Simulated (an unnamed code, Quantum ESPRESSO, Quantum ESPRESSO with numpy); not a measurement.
# BeCdO2 (invented, CuAu-ordered zincblende type): band edges in two programs

Aim: do two plane-wave programs agree on the gap, masses and deformation potentials of BeCdO2 (invented, CuAu-ordered zincblende type)?

Main program and level: Quantum ESPRESSO 7.5 and the unnamed code; DFT PBE, scalar-relativistic, plane waves, GBRV ultrasoft pseudopotentials, in the first sound run; inputs show where later runs differ.

Report form: the programs' logs are mostly left out.

## Step 1: The structure

It takes space group P-4m2 (No. 115, tetragonal). The conventional cell has a = 3.015 Å, b = 3.015 Å, c = 4.870 Å, α = 90.00°, β = 90.00°, γ = 90.00°. Nearest to Be lie 4 O at 1.72 Å. Nearest to Cd lie 4 O at 2.20 Å. Nearest to O lie 2 Be at 1.72 Å and 2 Cd at 2.20 Å. Farther neighbours and most contacts between anions are not listed.

## Step 2: Ground state, Quantum ESPRESSO

The self-consistent density of the unstrained cell, on which its band runs build.

The input, scf.in:

```
 &control
    calculation='scf',
    prefix='x',
    outdir='./tmp',
    pseudo_dir='./pseudo',
    tprnfor=.true.,
    tstress=.true.,
 /
 &system
    ibrav=0,
    nat=4,
    ntyp=3,
    ecutwfc=45.0,
    ecutrho=270.0,
    occupations='fixed',
    nbnd=16,
 /
 &electrons
    conv_thr=1.0d-12,
    mixing_beta=0.7,
    electron_maxstep=100,
 /
ATOMIC_SPECIES
 Be      9.0122  Be.upf
 Cd    112.4140  Cd.upf
 O      15.9990  O.upf
CELL_PARAMETERS angstrom
     3.014934969    0.000000000    0.000000000
     0.000000000    3.014934969    0.000000000
     0.000000000    0.000000000    4.869757661
ATOMIC_POSITIONS crystal
 Be     0.000000000   0.000000000   0.000000000
 Cd     0.500000000   0.500000000   0.500000000
 O      0.000000000   0.500000000   0.171344357
 O      0.500000000   0.000000000   0.828655643
K_POINTS automatic
 8 8 6 0 0 0
```

Command:

```bash
OMP_NUM_THREADS=1 mpirun -n 4 pw.x -nk 4 -in scf.in > scf.out
```

This step gave:

* free energy: -2826.7476 eV
* energy per atom: -706.6869 eV
* volume per atom: 11.07 Å³
* pressure: 0.3007 GPa
* gap on the ground-state mesh: 0.8961 eV

At this level the gap is 0.90 eV on the k-mesh of the self-consistent run, which can miss the band edges.

## Step 3: Bands over the whole zone, Quantum ESPRESSO

Transport needs the bands over the whole zone. They are solved at fixed density on 18×18×10 points, with empty bands.

nscf.in, as its differences from scf.in of step 2:

```diff
@@ -1,3 +1,4 @@
  &control
-    calculation='scf',
+  verbosity = 'high'
+    calculation='nscf',
     prefix='x',
@@ -5,6 +6,5 @@
     pseudo_dir='./pseudo',
-    tprnfor=.true.,
-    tstress=.true.,
  /
  &system
+  nbnd = 24
     ibrav=0,
@@ -15,5 +15,6 @@
     occupations='fixed',
-    nbnd=16,
  /
  &electrons
+  diago_full_acc = .true.
+  diago_thr_init = 1.0d-9
     conv_thr=1.0d-12,
@@ -36,2 +37,2 @@
 K_POINTS automatic
- 8 8 6 0 0 0
+ 18 18 10 0 0 0
```

Command:

```bash
OMP_NUM_THREADS=1 mpirun -n 4 pw.x -nk 4 -in nscf.in > nscf.out
```

Numbers from this step:

```
gap on the band mesh : 0.8961 eV
```

## Step 4: Effective masses, Quantum ESPRESSO

The curvature is taken from levels at small steps around each extremum, in 13 directions and at two step lengths.

bands.in, as its differences from nscf.in of step 3:

```diff
@@ -2,3 +2,3 @@
   verbosity = 'high'
-    calculation='nscf',
+    calculation='bands',
     prefix='x',
@@ -36,3 +36,12 @@
  O      0.500000000   0.000000000   0.828655643
-K_POINTS automatic
- 18 18 10 0 0 0
+K_POINTS crystal
+ 159
+   0.000000000  0.000000000  0.000000000 1
+   0.003838734  0.000000000  0.000000000 1
+   0.000000000  0.003838734  0.000000000 1
+   0.000000000  0.000000000  0.006200368 1
+   0.002714395  0.002714395  0.000000000 1
+   0.002714395 -0.002714395  0.000000000 1
+   0.002714395  0.000000000  0.004384322 1
+   0.002714395  0.000000000 -0.004384322 1
+      [... 151 more points cut here ...]
```

Command:

```bash
OMP_NUM_THREADS=1 mpirun -n 4 pw.x -nk 4 -in bands.in > bands.out
```

This step gave:

| Quantity | Value |
| --- | --- |
| gap | 0.8961 eV |
| least direct gap at the extrema | 0.8961 eV |

Principal masses from central differences at 0.008 and 0.03 1/Å; none where several bands meet, where no mass tensor could be fitted or where the gap at the point is too small for a parabola; 0.04 and 0.08 1/Å away from Γ, extrapolated to zero step, since the plane-wave count jumps with k. Band extrema:

```
      band             point      k1      k2    k3  valleys in the zone  degeneracy  E - E_VBM (eV)  direct gap there (eV)  m1 (m_e)  m2 (m_e)  m3 (m_e)  DOS mass of one valley (m_e)  conductivity mass (m_e)  non-parabolicity (1/eV)
conduction                 Γ       0       0     0                    1           1          0.8961                 0.8961     0.192     0.192     0.286                         0.219                    0.216                        -
   valence                 Γ       0       0     0                    1           2               0                 0.8961         -         -         -                             -                        -                        -
   valence  (0.24,0.24,-0.5)  0.2418  0.2419  -0.5                    4           1         -0.1595                  3.765      1.15      4.63      4.63                          2.91                      2.3                        -
```

Cartesian directions of the cell. Directional masses, by row:

```
      band             point  branch from the edge  offset from the edge (eV)  m along 100 (m_e)  m along 010 (m_e)  m along 001 (m_e)  m along 110 (m_e)  m along 101 (m_e)  m along 011 (m_e)  m along 111 (m_e)
conduction                 Γ                     1                          0              0.192              0.192              0.286              0.192               0.23               0.23              0.216
   valence                 Γ                     1                          0               7.98               7.98                1.7               3.13                2.8                2.8               2.44
   valence                 Γ                     2                          0              0.193              0.193                1.7              0.201              0.347              0.347              0.284
   valence  (0.24,0.24,-0.5)                     1                          0               1.85               1.85               4.66               1.15               2.63               2.63               1.53
```

The refined gap is 0.896 eV, within a few meV of the value on the ground-state mesh.

## Step 5: Transport from the interpolated bands, Quantum ESPRESSO

The bands are interpolated by star functions and summed on a fine mesh. With rigid bands and one relaxation time τ, the Seebeck coefficient is free of τ and the conductivities scale with it.

This step: DFT PBE, scalar-relativistic, plane waves, GBRV ultrasoft pseudopotentials (Quantum ESPRESSO with numpy post-processing).

This step gave:

- hole density-of-states mass at 300 K: 4.02 m_e, all valleys
- electron density-of-states mass at 300 K: 0.23 m_e, all valleys; rough where light
- gap used: 0.8961 eV

Mean of the diagonal. Table of Seebeck coefficient by n-type doping:

```
n-type doping (cm^-3)  300 K (μV/K)  600 K (μV/K)  900 K (μV/K)
               1.0e17          -500          -592          -419
               1.0e18          -304          -399          -419
               3.0e18          -216          -307          -359
               1.0e19             -          -211          -265
               3.0e19         -74.1          -135          -182
               1.0e20         -37.3         -73.9          -107
               3.0e20         -21.2           -42         -62.9
               1.0e21         -12.4         -23.7             -
```

Mean of the diagonal. The Seebeck coefficient by p-type doping:

```
p-type doping (cm^-3)  300 K (μV/K)  600 K (μV/K)  900 K (μV/K)
               1.0e17           869           626          -402
               1.0e18           671           803          -196
               3.0e18           576           713           334
               1.0e19           473           610           619
               3.0e19           379           516           578
               1.0e20           279           413           481
               3.0e20           195           323           388
               1.0e21           124           234           289
```

The hot, lightly doped rows show conduction by both carriers. Its onset is set by the gap, which a semilocal level does not get right.

Settings: bands on 18×18×10 points, 2063 star functions (5 a point), sums on 99×99×60; no shift of the gap.

## Step 6: Deformation potentials, Quantum ESPRESSO

Levels of different cells share no zero. Differences between bands need none; single edges are taken against the potential at the nuclei and a deep semicore band.

This step gave:

```
modulus for uniform scaling (Voigt)     : 141.1 GPa
conduction volume potential             : 2.517 eV, from the deepest semicore band
valence volume potential                : 4.317 eV, from the deepest semicore band
longitudinal constants                  : 224, 224, 246.3 GPa, along x, y and z of the run's Cartesian frame, ions relaxed
effective acoustic potentials           : 2.92, 4.48 eV, electrons and holes, as the scattering model takes them: the volume part, with a shear part where a uniaxial potential or b and d were obtained; below cubic symmetry the r.m.s. over the strain directions that were run, each counted once
bulk modulus                            : 136 GPa
volume deformation potential of the gap : -1.8 eV, dE_gap/dlnV
pressure coefficient of the gap         : 10.7 meV/GPa
```

Central differences at +-0.01; hydro per unit volume strain; mean over a degenerate set; potential at the nuclei: smooth potential under a Gaussian of 0.2 Å, mean over atoms; neither reference gives absolute potentials. Deformation, by row:

```
strain        band  point  kx (Å⁻¹)  ky (Å⁻¹)  kz (Å⁻¹)  dE/d(strain), from the electrostatic potential at the nuclei (eV)  the same from the deepest semicore band (eV)  lowest branch less the mean (eV)  highest branch less the mean (eV)
 hydro  conduction      Γ         0         0         0                                                             -1.344                                         2.517                                 -                                  -
 hydro     valence      Γ         0         0         0                                                              0.456                                         4.317                                 0                                  0
    xx  conduction      Γ         0         0         0                                                             -0.873                                         4.085                                 -                                  -
    xx     valence      Γ         0         0         0                                                              0.313                                         5.271                            -2.562                              2.562
    zz  conduction      Γ         0         0         0                                                             -2.291                                        -0.628                                 -                                  -
    zz     valence      Γ         0         0         0                                                               0.74                                         2.403                                 0                                  0
```

One per cent more volume, by uniform scaling, moves the gap of 0.90 eV by -18 meV.

## Step 7: Zone-centre phonons and dielectric response, Quantum ESPRESSO

The response to fields and displacements at Γ gives ε∞, the Born charges and the optical modes.

This step: DFT PBE, scalar-relativistic, plane waves, GBRV ultrasoft pseudopotentials (Quantum ESPRESSO 7.5).

The input, ph.in:

```
phonons
 &inputph
    prefix='x',
    outdir='./tmp',
    fildyn='g.dyn',
    tr2_ph=1.0d-16,
    epsil=.true.,
 /
0.000000000 0.000000000 0.000000000
```

scf.in is that of step 2.

Command:

```bash
OMP_NUM_THREADS=1 mpirun -n 4 ph.x -nk 4 -in ph.in > ph.out
```

ε∞:

```
5.51 0.00 0.00
0.00 5.51 0.00
0.00 0.00 5.30
```

Born charge (rows field, columns displacement), before the sum rule (e), principal values of the symmetric part by kind of site:

```
atom  atoms with these values    low  middle   high   mean
 Be1                        1   1.94    2.05   2.05   2.01
 Cd2                        1   2.15    2.15   2.29   2.20
  O3                        2  -2.26   -2.11  -1.95  -2.11
```

In full for Cd2:

```
2.15 0.00 0.00
0.00 2.15 0.00
0.00 0.00 2.29
```

Normalised displacements of the dynamical-matrix file; no sum rule. The modes at Γ (shares of kinetic energy by element, %):

```
mode  frequency (cm⁻¹)         symmetry  Be %  Cd %  O %
   1              14.7  B_2 X_3 W_2 I+R     6    73   21
   2              17.5    E X_5 W_3 I+R     5    75   20
   3              17.5    E X_5 W_3 I+R     5    75   20
   4             160.5    E X_5 W_3 I+R    18    23   59
   5             160.5    E X_5 W_3 I+R    18    23   59
   6             384.0  B_2 X_3 W_2 I+R     7    26   67
   7             432.0    E X_5 W_3 I+R     0     2   98
   8             432.0    E X_5 W_3 I+R     0     2   98
   9             496.6    E X_5 W_3 I+R    77     0   23
  10             496.6    E X_5 W_3 I+R    77     0   23
  11             568.7    A_1 X_1 W_1 R     0     0  100
  12             682.7  B_2 X_3 W_2 I+R    87     1   13
```

Displacements in mode 1 (14.7 cm⁻¹), the largest set to 1:
```
Be1 0.00 0.00 0.99
Cd2 0.00 0.00 1.00
O3  0.00 0.00 1.00
O4  0.00 0.00 1.00
```

Displacements in mode 2 (17.5 cm⁻¹), the largest set to 1:
```
Be1  0.93 -0.73  0.00
Cd2  1.00 -0.79  0.00
O3   0.97 -0.75  0.00
O4   0.95 -0.77  0.00
```

The three lowest modes stand at up to 18 cm⁻¹ in size, where pure translations would give zero.

## Step 8: Modes, infrared intensities and the static constant, Quantum ESPRESSO

The dynamical matrix is diagonalised with the sum rule, and the modes' dipoles give the ionic part of the static constant.

The input, dynmat.in:

```
 &input
    fildyn='g.dyn',
    asr='simple',
    fileig='dynmat.eig',
    lperm=.true.,
 /
```

Command:

```bash
dynmat.x -in dynmat.in > dynmat.out
```

Unit eigenvectors of the mass-weighted matrix after the sum rule; no LO-TO term. The modes at Γ (shares of kinetic energy by element, %):

```
mode  frequency (cm⁻¹)         symmetry  Be %  Cd %  O %
   1               0.0  B_2 X_3 W_2 I+R     6    73   21
   2               0.0    E X_5 W_3 I+R     6    73   21
   3               0.0    E X_5 W_3 I+R     6    73   21
   4             157.2    E X_5 W_3 I+R    19    25   56
   5             157.2    E X_5 W_3 I+R    19    25   56
   6             383.6  B_2 X_3 W_2 I+R     8    26   66
   7             432.2    E X_5 W_3 I+R     0     2   98
   8             432.2    E X_5 W_3 I+R     0     2   98
   9             491.9    E X_5 W_3 I+R    76     0   24
  10             491.9    E X_5 W_3 I+R    76     0   24
  11             568.7    A_1 X_1 W_1 R     0     0  100
  12             680.2  B_2 X_3 W_2 I+R    87     1   13
```

Displacements in mode 4 (157.2 cm⁻¹), the largest set to 1:
```
Be1  0.86 -0.41  0.00
Cd2 -0.28  0.14  0.00
O3   0.50 -0.48  0.00
O4   1.00 -0.24  0.00
```

Displacements in mode 9 (491.9 cm⁻¹), the largest set to 1:
```
Be1 -0.48  1.00  0.00
Cd2  0.00  0.00  0.00
O3   0.12 -0.35  0.00
O4   0.17 -0.24  0.00
```

Each mode apart, no LO-TO term. Lines of the infrared spectrum (strongest = 100):

```
position (cm⁻¹)  lines merged            label  IR intensity, relative
            157             2    E X_5 W_3 I+R                      13
            384             1  B_2 X_3 W_2 I+R                      16
            432             2    E X_5 W_3 I+R                     1.5
            492             2    E X_5 W_3 I+R                     100
            569             1    A_1 X_1 W_1 R                     0.0
            680             1  B_2 X_3 W_2 I+R                      39
```

ε₀ (ions relaxed, fixed cell):

```
15.34  0.00  0.00
 0.00 15.34  0.00
 0.00  0.00  9.28
```

The highest mode in this list at Γ, 680.2 cm⁻¹, is mostly motion of Be (87 % of the kinetic energy). The strongest infrared line lies at 492 cm⁻¹ (E X_5 W_3 I+R), followed by 680 (B_2 X_3 W_2 I+R) and 384 (B_2 X_3 W_2 I+R).

## Step 9: Bands over the whole zone, the unnamed code

This step: DFT PBE, scalar-relativistic, plane waves, PAW; PAW set soft_1 (unnamed code).

The input, input.yaml:

```yaml
crystal:
  lattice:
    - [3.014934969, 0.0, 0.0]
    - [0.0, 3.014934969, 0.0]
    - [0.0, 0.0, 4.869757661]
  atoms:
    - { symbol: Be, position: [0.0, 0.0, 0.0] }
    - { symbol: Cd, position: [0.5, 0.5, 0.5] }
    - { symbol: O, position: [0.0, 0.5, 0.1721098473] }
    - { symbol: O, position: [0.5, 0.0, 0.8278901527] }
kpoints:
  mp_grid: { grid: [8, 8, 6] }
  band_path:
    path:
      - [[0.0, 0.0, 0.0], [0.0, 0.5, 0.0], [0.5, 0.5, 0.0], [0.0, 0.0, 0.0], [0.0, 0.0, 0.5], [0.0, 0.5, 0.5], [0.5, 0.5, 0.5], [0.0, 0.0, 0.5]]
      - [[0.0, 0.5, 0.0], [0.0, 0.5, 0.5]]
      - [[0.5, 0.5, 0.0], [0.5, 0.5, 0.5]]
    npoints: 8
hamiltonian:
  xc: pbe
  pseudopotentials: { kind: paw, paw: { folder: soft_1 } }
scf:
  occupations: { method: gaussian, width: 0.01 }
  n_extra_bands: 10
output:
  eigenvalues: true
  boltztrap: { nscf_kmesh: [18, 18, 10] }
checkpoint:
  read: start.run
  write: ck
  compress: false
  write_wavefunctions: false
  write_every: 100000
```

Command:

```bash
dft run input.yaml --threads 4 --pin off --max-ram 9216MiB --backend cpu --events-out ev --progress --plain --runs-dir out
```

The job ended after 7.3 s (4 threads; peak memory 0.43 GiB; 28 s of CPU time).

Numbers from this step:

- free energy: -9483.8260 eV
- energy per atom: -2370.9565 eV
- volume per atom: 11.07 Å³/atom
- gap on the ground-state mesh: 0.9165 eV
- direct gap on the ground-state mesh: 0.9165 eV

The electronic bands at the labelled points (eV, zero at the Fermi level of the run; v1 is the highest filled band, c1 the lowest empty one):

```
    point     v4     v3     v2     v1    c1    c2
        Γ  -3.29  -2.04  -0.46  -0.46  0.46  5.91
  halfway  -2.95  -2.70  -1.27  -0.58  2.17  6.48
        X  -2.91  -2.69  -2.56  -0.76  4.22  4.77
  halfway  -3.33  -3.01  -2.45  -1.44  4.35  4.75
        M  -3.41  -2.43  -2.43  -1.98  4.69  4.69
  halfway  -3.96  -2.46  -2.04  -0.91  2.78  7.06
        Γ  -3.29  -2.04  -0.46  -0.46  0.46  5.91
  halfway  -3.09  -2.60  -0.66  -0.66  1.50  5.71
        Z  -2.85  -2.85  -0.89  -0.89  2.65  5.33
  halfway  -2.72  -2.21  -1.53  -0.78  2.75  7.00
        R  -2.59  -1.57  -1.54  -0.69  3.89  4.16
  halfway  -3.57  -2.57  -1.86  -1.02  5.04  5.15
        A  -3.27  -3.06  -3.06  -2.04  6.50  6.50
  halfway  -3.02  -2.56  -2.05  -0.62  3.25  7.40
        Z  -2.85  -2.85  -0.89  -0.89  2.65  5.33
jump to X  -2.91  -2.69  -2.56  -0.76  4.22  4.77
  halfway  -2.58  -2.17  -2.02  -0.73  4.06  4.48
        R  -2.59  -1.57  -1.54  -0.69  3.89  4.16
jump to M  -3.41  -2.43  -2.43  -1.98  4.69  4.69
  halfway  -3.41  -2.75  -2.75  -2.01  5.47  5.47
        A  -3.27  -3.06  -3.06  -2.04  6.50  6.50
```

The path shows a direct gap of 0.92 eV (valence top at Γ, conduction bottom at Γ).

(Continued in part 2 of 2.)

[Launcher and loader lines and one remark on files are left out of these logs.]

[Logs are printed without paths, hosts, clocks, repeated set-up lines and the standing remarks that a program may print on its own settings, such as how far it seeks lower states.]

[Hosts, paths, dates, database ids (printed as entryN), source tags and the programs' standing remarks are cut or masked in the printed files.]
